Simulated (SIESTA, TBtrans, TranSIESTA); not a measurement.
# Ge chain with one bond drawn out by 0.3 Å: electron transport, first of a series, part 3 of 4

How does the conductance change along a series of junctions, the first being Ge chain with one bond drawn out by 0.3 Å? The current runs along the third cell vector; the first and last atoms are layers of the leads.

SIESTA 5.4.2, TranSIESTA 5.4.2 and TBtrans 5.4.2; PBE, numerical atomic orbitals (DZP), PseudoDojo norm-conserving files converted to PSML; Green functions with half-infinite leads (the session's first sound run).

So far, transmission at the Fermi level: step 4 (T(E) at 0 V, case stretch 0.3 Å) 2.74; step 6 (another cell, case stretch 0.7 Å) 1.83. Also open channels of the lead: step 4 3.00.

**8. Transmission at zero bias, case stretch 1.2 Å**

This step: PBE, numerical atomic orbitals (DZP), PseudoDojo norm-conserving files converted to PSML; open system by non-equilibrium Green functions (TBtrans 5.4.2).

TBT.fdf

```
TS.Voltage 0 eV
%block TBT.k
  1 0 0 0.0
  0 1 0 0.0
  0 0 1 0.0
%endblock TBT.k
%block TBT.Contour.line
  from -2.0125 eV to 2.0125 eV
  delta 0.025 eV
  method mid-rule
%endblock TBT.Contour.line
TBT.T.Bulk true
TBT.DOS.Gf true
TBT.T.Eig 3
TBT.Elecs.Eta 0.0001 eV
TBT.DOS.A true
TBT.Current.Orb true
%include DEV.fdf
```

Run with:

```bash
OMP_NUM_THREADS=1 mpirun -n 2 tbtrans TBT.fdf > s2.tbt0.out
```

The program printed:

```text
[set-up: chosen lines alone; mixer, timer, moment and ruler lines and repeats of a warning are left out throughout]
                           *  WELCOME TO TBtrans  *
reinit: Reading from file TBT.fdf
reinit: System Label: DEV
tbt: Number of transport k-points = 1
tbt: Electronic temperature (reference)             =  300.0000 K
tbt: No applied bias
tbt:           >> Electrodes <<
tbt: >> Left
tbt:   Chemical shift                               =    0.000000 eV
tbt:   Electronic temperature                       =  300.000000 K
[...]
tbt:   Chemical shift                               =    0.000000 eV
tbt:   Electronic temperature                       =  300.000000 K
tbt:   Electrode self-energy imaginary Eta          =  0.1000E-03 eV
ts:              >> TBtrans contour <<
 Left principal cell is perfect!
 Right principal cell is perfect!
Region (4): [A]-device
  [ 5 -- 8 ]
  [ 1 -- 4 ]
  [ 5 -- 7 ]
  [ 9 -- 12 ]
  [ 6 -- 8 ]
Region (3): [TRI] device region
tbt: [memory] sum of electrode and sparse: 1.062 MB
tbt: Estimated file size of DEV.TBT.nc: 2.678 MB
[...]
Currents (ensure entire Fermi function window):
Left -> Right, V [V] / I [A]:  0.00000     V /  0.00000     A
Left -> Right, V [V] / P [W]:  0.00000     V /  0.00000     W
```

Elapsed: 4.4 s, on 2 MPI ranks of Arm Neoverse V1, shared host; peak memory 0.19 GiB.

One spin. Table of transmission by energy, zero at the Fermi level:

```
energy (eV)  transmission
     -2.000         0.261
     -1.900         0.267
     -1.800         0.274
     -1.700         0.280
     -1.600         0.286
     -1.500         0.292
     -1.400         0.297
     -1.300         0.303
     -1.200         0.309
     -1.100         0.321
     -1.000         0.345
     -0.900         0.378
     -0.800         0.424
     -0.700         0.479
     -0.600         0.541
     -0.500         0.602
     -0.400         0.655
     -0.300         0.698
     -0.200         0.728
     -0.100         0.746
      0.000         0.755
      0.100         0.758
      0.200         0.756
      0.300         0.752
      0.400         0.747
      0.500         0.742
      0.600         0.738
      0.700         0.734
      0.800         0.732
      0.900         0.731
      1.000         0.731
      1.100         0.732
      1.200         0.735
      1.300         0.738
      1.400         0.743
      1.500         0.748
      1.600         0.754
      1.700         0.762
      1.800         0.770
      1.900         0.778
      2.000         0.788
```

The conductance is 0.754 G0, 0.28 times that of the case stretch 0.3 Å. The largest eigenchannels at the Fermi level pass 0.37, 0.19 and 0.19.

**9. Self-consistent junction, 0 V, case stretch 1.8 Å**

This step: PBE, numerical atomic orbitals (DZP), PseudoDojo norm-conserving files converted to PSML; open system by non-equilibrium Green functions (TranSIESTA 5.4.2).

Changed here: stretch 1.8 Å.

DEV.fdf

```
SystemLabel DEV
NumberOfAtoms 12
NumberOfSpecies 1
%block ChemicalSpeciesLabel
  1 32 Ge
%endblock ChemicalSpeciesLabel
LatticeConstant 1.0 Ang
%block LatticeVectors
  9.000000 0.000000 0.000000
  0.000000 9.000000 0.000000
  0.000000 0.000000 30.000000
%endblock LatticeVectors
AtomicCoordinatesFormat Ang
%block AtomicCoordinatesAndAtomicSpecies
  4.500000 4.500000 1.175000 1
  4.500000 4.500000 3.525000 1
  4.500000 4.500000 5.875000 1
  4.500000 4.500000 8.225000 1
  4.500000 4.500000 10.575000 1
  4.500000 4.500000 12.925000 1
  4.500000 4.500000 17.075000 1
  4.500000 4.500000 19.425000 1
  4.500000 4.500000 21.775000 1
  4.500000 4.500000 24.125000 1
  4.500000 4.500000 26.475000 1
  4.500000 4.500000 28.825000 1
%endblock AtomicCoordinatesAndAtomicSpecies
XC.Functional GGA
XC.Authors PBE
PAO.BasisSize DZP
PAO.EnergyShift 0.01 Ry
PAO.SplitNorm 0.15
Mesh.Cutoff 250 Ry
ElectronicTemperature 300 K
Spin non-polarized
MaxSCFIterations 200
SCF.MustConverge true
SCF.DM.Tolerance 0.002
SCF.H.Tolerance 0.03 eV
TS.SCF.DM.Tolerance 0.0001
TS.SCF.H.Tolerance 2.205e-04 Ry
SCF.Mixer.Method Pulay
SCF.Mixer.Weight 0.1
SCF.Mixer.History 10
WriteMullikenPop 1
%block kgrid.MonkhorstPack
  1 0 0 0.0
  0 1 0 0.0
  0 0 5 0.0
%endblock kgrid.MonkhorstPack
%block TS.Elecs
  Left
  Right
%endblock TS.Elecs
%block TS.Elec.Left
  HS ELEC.TSHS
  DM-init bulk
  chemical-potential Left
  semi-inf-direction -A3
  electrode-position 1
  bulk true
  Eta 0.0001 eV
  Out-of-core true
  tbt.Out-of-core false
%endblock TS.Elec.Left
%block TS.Elec.Right
  HS ELEC.TSHS
  DM-init bulk
  chemical-potential Right
  semi-inf-direction +A3
  electrode-position end -1
  bulk true
  Eta 0.0001 eV
  Out-of-core true
  tbt.Out-of-core false
%endblock TS.Elec.Right
%block TS.ChemPots
  Left
  Right
%endblock TS.ChemPots
%block TS.ChemPot.Left
  mu V/2
  contour.eq
    begin
      C-Left
      T-Left
    end
%endblock TS.ChemPot.Left
%block TS.Contour.C-Left
  part circle
  from -50.0 eV + V/2 to -10 kT + V/2
  points 25
  method g-legendre
%endblock TS.Contour.C-Left
%block TS.Contour.T-Left
  part tail
  from prev to inf
  points 10
  method g-fermi
%endblock TS.Contour.T-Left
%block TS.ChemPot.Right
  mu -V/2
  contour.eq
    begin
      C-Right
      T-Right
    end
%endblock TS.ChemPot.Right
%block TS.Contour.C-Right
  part circle
  from -50.0 eV - V/2 to -10 kT - V/2
  points 25
  method g-legendre
%endblock TS.Contour.C-Right
%block TS.Contour.T-Right
  part tail
  from prev to inf
  points 10
  method g-fermi
%endblock TS.Contour.T-Right
TS.Elecs.Neglect.Principal true
TS.Contours.Eq.Pole 2.5 eV
%block TS.Contours.nEq
  neq
%endblock TS.Contours.nEq
%block TS.Contour.nEq.neq
  part line
  from -|V|/2 - 5 kT to |V|/2 + 5 kT
  delta 0.02 eV
  method mid-rule
%endblock TS.Contour.nEq.neq
SaveElectrostaticPotential true
DM.UseSaveDM true
SolutionMethod transiesta
TS.Voltage 0 eV
TS.SCF.dQ.Converge false
TS.Contours.nEq.Eta 0.005 eV
```

Run with:

```bash
OMP_NUM_THREADS=1 mpirun -n 2 siesta DEV.fdf > s3.scf0.out
```

The program printed:

```text
[...]
initatomlists: Number of atoms, orbitals, and projectors:     12   216   216
siesta: k-grid: Number of k-points = 3
ts: Voltage                                         =    0.0000 Volts
Attempting to read DM, EDM from TSDE file... Failed...
Attempting to read DM from file... Failed...
InitMesh: MESH = 90 x 90 x 288 = 2332800
[...]
iscf     Eharris(eV)        E_KS(eV)     FreeEng(eV)     dDmax    Ef(eV) dHmax(eV)
[...]
ts-scf:   11   -33475.926277   -33475.893248   -33475.893248  0.000844 -4.560604  0.016308
[...]
ts-q:    54.962    55.013     1.002    55.013     1.002 -0.213E-01
ts-scf:   14   -33475.878179   -33475.878061   -33475.878061  0.000002 -4.560604  0.000110
[...]
SCF Convergence by DM+H criterion
max |DM_out - DM_in|         :     0.0000016242
max |H_out - H_in|      (eV) :     0.0001103573
     Q(TS) - Q(dev)          :    -0.0213461876
SCF cycle converged after 14 iterations
Total charge                  [Q]  :    167.97865
Excess charge                [dQ]  : -2.13462E-02
siesta:         Total =  -29130.064758
siesta:         Fermi =      -4.560604
dhscf: Vacuum level (max, mean) =    0.016059   -0.071577 eV
Job completed
```

Run time: 37 s. Hardware: 2 MPI ranks; peak memory 0.69 GiB.

The open region is not held to a fixed charge; it ends 0.021 electron under neutrality, which is small.

**10. T(E) at 0 V, case stretch 1.8 Å**

This step: PBE, numerical atomic orbitals (DZP), PseudoDojo norm-conserving files converted to PSML; open system by non-equilibrium Green functions (TBtrans 5.4.2).

TBT.fdf is that of step 8.

Run with:

```bash
OMP_NUM_THREADS=1 mpirun -n 2 tbtrans TBT.fdf > s3.tbt0.out
```

The program printed:

```text
[set-up: chosen lines alone; mixer, timer, moment and ruler lines and repeats of a warning are left out throughout]
                           *  WELCOME TO TBtrans  *
reinit: Reading from file TBT.fdf
reinit: System Label: DEV
tbt: Number of transport k-points = 1
tbt: Electronic temperature (reference)             =  300.0000 K
tbt: No applied bias
tbt:           >> Electrodes <<
tbt: >> Left
tbt:   Chemical shift                               =    0.000000 eV
tbt:   Electronic temperature                       =  300.000000 K
[...]
tbt:   Chemical shift                               =    0.000000 eV
tbt:   Electronic temperature                       =  300.000000 K
tbt:   Electrode self-energy imaginary Eta          =  0.1000E-03 eV
ts:              >> TBtrans contour <<
 Left principal cell is perfect!
 Right principal cell is perfect!
Region (4): [A]-device
  [ 5 -- 8 ]
  [ 1 -- 4 ]
  [ 5 -- 7 ]
  [ 9 -- 12 ]
  [ 6 -- 8 ]
Region (3): [TRI] device region
tbt: [memory] sum of electrode and sparse: 1.043 MB
tbt: Estimated file size of DEV.TBT.nc: 2.499 MB
[...]
Currents (ensure entire Fermi function window):
Left -> Right, V [V] / I [A]:  0.00000     V /  0.00000     A
Left -> Right, V [V] / P [W]:  0.00000     V /  0.00000     W
```

Elapsed: 4.5 s, on 2 MPI ranks; peak memory 0.19 GiB.

One spin. Transmission against energy, zero at the Fermi level:

energy (eV), transmission and a bar from the least value:
```
   -2.000      0.065 
   -1.800      0.070 #
   -1.600      0.075 #
   -1.400      0.081 ##
   -1.200      0.087 ###
   -1.000      0.096 ####
   -0.800      0.112 #######
   -0.600      0.136 ##########
   -0.400      0.163 ##############
   -0.200      0.184 #################
    0.000      0.196 ##################
    0.200      0.203 ###################
    0.400      0.208 ####################
    0.600      0.213 #####################
    0.800      0.219 ######################
    1.000      0.227 #######################
    1.200      0.235 ########################
    1.400      0.244 #########################
    1.600      0.255 ###########################
    1.800      0.267 ############################
    2.000      0.280 ##############################
```

The conductance is 0.196 G0, 0.072 times that of the case stretch 0.3 Å. The largest eigenchannels at the Fermi level pass 0.13, 0.035 and 0.035. The thermopower is negative, since T(E) rises through the Fermi level.

**11. The junction at zero bias, case stretch 2.5 Å**

This step: PBE, numerical atomic orbitals (DZP), PseudoDojo norm-conserving files converted to PSML; open system by non-equilibrium Green functions (TranSIESTA 5.4.2).

Changed here: stretch 2.5 Å.

DEV.fdf: that of step 9 with these lines changed.

```diff
@@ -10,3 +10,3 @@
   0.000000 9.000000 0.000000
-  0.000000 0.000000 30.000000
+  0.000000 0.000000 30.700000
 %endblock LatticeVectors
@@ -20,8 +20,8 @@
   4.500000 4.500000 12.925000 1
-  4.500000 4.500000 17.075000 1
-  4.500000 4.500000 19.425000 1
-  4.500000 4.500000 21.775000 1
-  4.500000 4.500000 24.125000 1
-  4.500000 4.500000 26.475000 1
-  4.500000 4.500000 28.825000 1
+  4.500000 4.500000 17.775000 1
+  4.500000 4.500000 20.125000 1
+  4.500000 4.500000 22.475000 1
+  4.500000 4.500000 24.825000 1
+  4.500000 4.500000 27.175000 1
+  4.500000 4.500000 29.525000 1
 %endblock AtomicCoordinatesAndAtomicSpecies
```

Run with:

```bash
OMP_NUM_THREADS=1 mpirun -n 2 siesta DEV.fdf > s4.scf0.out
```

The program printed:

```text
[...]
initatomlists: Number of atoms, orbitals, and projectors:     12   216   216
siesta: k-grid: Number of k-points = 3
ts: Voltage                                         =    0.0000 Volts
Attempting to read DM, EDM from TSDE file... Failed...
Attempting to read DM from file... Failed...
InitMesh: MESH = 90 x 90 x 300 = 2430000
[...]
iscf     Eharris(eV)        E_KS(eV)     FreeEng(eV)     dDmax    Ef(eV) dHmax(eV)
[...]
ts-scf:   11   -33475.930168   -33475.965339   -33475.965339  0.000776 -4.549258  0.143097
[...]
ts-q:    54.965    55.013     1.000    55.013     1.000 -0.221E-01
ts-scf:   14   -33475.814343   -33475.812241   -33475.812241  0.000060 -4.549258  0.001077
[...]
SCF Convergence by DM+H criterion
max |DM_out - DM_in|         :     0.0000597853
max |H_out - H_in|      (eV) :     0.0010772983
     Q(TS) - Q(dev)          :    -0.0220797371
SCF cycle converged after 14 iterations
Total charge                  [Q]  :    167.97792
Excess charge                [dQ]  : -2.20797E-02
siesta:         Total =  -29129.998938
siesta:         Fermi =      -4.549258
dhscf: Vacuum level (max, mean) =    0.016058   -0.089119 eV
Job completed
```

Wall time 38 s (2 MPI ranks); peak memory 0.7 GiB.

The open region is not held to a fixed charge; it ends 0.022 electron under neutrality, which is small.

**12. Transmission at zero bias, case stretch 2.5 Å**

This step: PBE, numerical atomic orbitals (DZP), PseudoDojo norm-conserving files converted to PSML; open system by non-equilibrium Green functions (TBtrans 5.4.2).

TBT.fdf is that of step 10.

Run with:

```bash
OMP_NUM_THREADS=1 mpirun -n 2 tbtrans TBT.fdf > s4.tbt0.out
```

The program printed:

```text
[set-up: chosen lines alone; mixer, timer, moment and ruler lines and repeats of a warning are left out throughout]
                           *  WELCOME TO TBtrans  *
reinit: Reading from file TBT.fdf
reinit: System Label: DEV
tbt: Number of transport k-points = 1
tbt: Electronic temperature (reference)             =  300.0000 K
tbt: No applied bias
tbt:           >> Electrodes <<
tbt: >> Left
tbt:   Chemical shift                               =    0.000000 eV
tbt:   Electronic temperature                       =  300.000000 K
[...]
tbt:   Chemical shift                               =    0.000000 eV
tbt:   Electronic temperature                       =  300.000000 K
tbt:   Electrode self-energy imaginary Eta          =  0.1000E-03 eV
ts:              >> TBtrans contour <<
 Left principal cell is perfect!
 Right principal cell is perfect!
Region (4): [A]-device
  [ 5 -- 8 ]
  [ 1 -- 4 ]
  [ 5 -- 6 ]
  [ 9 -- 12 ]
  [ 7 -- 8 ]
Region (3): [TRI] device region
tbt: [memory] sum of electrode and sparse: 1.012 MB
tbt: Estimated file size of DEV.TBT.nc: 2.242 MB
[...]
Currents (ensure entire Fermi function window):
Left -> Right, V [V] / I [A]:  0.00000     V /  0.00000     A
Left -> Right, V [V] / P [W]:  0.00000     V /  0.00000     W
```

Elapsed: 4.5 s, on 2 MPI ranks; peak memory 0.2 GiB.

One spin. Transmission against energy, zero at the Fermi level:

energy (eV), transmission and a bar from the least value:
```
   -2.000     0.0094 
   -1.900     0.0099 
   -1.800     0.0105 #
   -1.700     0.0111 #
   -1.600     0.0116 #
   -1.500     0.0123 #
   -1.400     0.0129 ##
   -1.300     0.0135 ##
   -1.200     0.0142 ##
   -1.100     0.0150 ###
   -1.000     0.0160 ###
   -0.900     0.0171 ####
   -0.800     0.0184 #####
   -0.700     0.0199 #####
   -0.600     0.0216 ######
   -0.500     0.0235 #######
   -0.400     0.0255 ########
   -0.300     0.0274 #########
   -0.200     0.0292 ##########
   -0.100     0.0308 ###########
    0.000     0.0323 ############
    0.100     0.0336 ############
    0.200     0.0349 #############
    0.300     0.0362 ##############
    0.400     0.0375 ##############
    0.500     0.0388 ###############
    0.600     0.0402 ################
    0.700     0.0416 ################
    0.800     0.0431 #################
    0.900     0.0447 ##################
    1.000     0.0464 ###################
    1.100     0.0481 ####################
    1.200     0.0499 #####################
    1.300     0.0519 ######################
    1.400     0.0539 #######################
    1.500     0.0560 ########################
    1.600     0.0582 #########################
    1.700     0.0605 ##########################
    1.800     0.0629 ###########################
    1.900     0.0655 #############################
    2.000     0.0681 ##############################
```

The conductance is 0.0322 G0, 0.012 times that of the case stretch 0.3 Å. The largest eigenchannels at the Fermi level pass 0.025, 0.0037 and 0.0037. The thermopower is negative, since T(E) rises through the Fermi level.

**13. Self-consistent junction, 0 V, box 9 × 9 × 31.4 Å, case stretch 3.2 Å**

This step: PBE, numerical atomic orbitals (DZP), PseudoDojo norm-conserving files converted to PSML; open system by non-equilibrium Green functions (TranSIESTA 5.4.2).

Changed here: stretch 3.2 Å.

DEV.fdf: that of step 11 with these lines changed.

```diff
@@ -10,3 +10,3 @@
   0.000000 9.000000 0.000000
-  0.000000 0.000000 30.700000
+  0.000000 0.000000 31.400000
 %endblock LatticeVectors
@@ -20,8 +20,8 @@
   4.500000 4.500000 12.925000 1
-  4.500000 4.500000 17.775000 1
-  4.500000 4.500000 20.125000 1
-  4.500000 4.500000 22.475000 1
-  4.500000 4.500000 24.825000 1
-  4.500000 4.500000 27.175000 1
-  4.500000 4.500000 29.525000 1
+  4.500000 4.500000 18.475000 1
+  4.500000 4.500000 20.825000 1
+  4.500000 4.500000 23.175000 1
+  4.500000 4.500000 25.525000 1
+  4.500000 4.500000 27.875000 1
+  4.500000 4.500000 30.225000 1
 %endblock AtomicCoordinatesAndAtomicSpecies
```

Run with:

```bash
OMP_NUM_THREADS=1 mpirun -n 2 siesta DEV.fdf > s5.scf0.out
```

The program printed:

```text
[...]
initatomlists: Number of atoms, orbitals, and projectors:     12   216   216
siesta: k-grid: Number of k-points = 3
ts: Voltage                                         =    0.0000 Volts
Attempting to read DM, EDM from TSDE file... Failed...
Attempting to read DM from file... Failed...
InitMesh: MESH = 90 x 90 x 300 = 2430000
[...]
iscf     Eharris(eV)        E_KS(eV)     FreeEng(eV)     dDmax    Ef(eV) dHmax(eV)
[...]
ts-scf:   11   -33475.879371   -33475.836410   -33475.836410  0.001000 -4.546670  0.063530
[...]
ts-q:    54.973    55.013     0.995    55.013     0.995 -0.230E-01
ts-scf:   14   -33475.765143   -33475.769286   -33475.769286  0.000087 -4.546670  0.000085
[...]
SCF Convergence by DM+H criterion
max |DM_out - DM_in|         :     0.0000868746
max |H_out - H_in|      (eV) :     0.0000846863
     Q(TS) - Q(dev)          :    -0.0229866277
SCF cycle converged after 14 iterations
Total charge                  [Q]  :    167.97701
Excess charge                [dQ]  : -2.29866E-02
siesta:         Total =  -29129.955983
siesta:         Fermi =      -4.546670
dhscf: Vacuum level (max, mean) =    0.016058   -0.106036 eV
Job completed
```

The job ended after 37 s (2 MPI ranks; peak memory 0.68 GiB).

The open region is not held to a fixed charge; it ends 0.023 electron under neutrality, which is small.

[end of part 3 of 4]

[Logs are printed without paths, hosts, clocks, repeated set-up lines and the standing remarks that a program may print on its own settings, such as how far it seeks lower states.]

[Hosts, paths, dates, database ids (printed as entryN), source tags and the programs' standing remarks are cut or masked in the printed files.]

[The hand estimate by Mott's formula is printed only where it lies within 25 % of the full integral.]
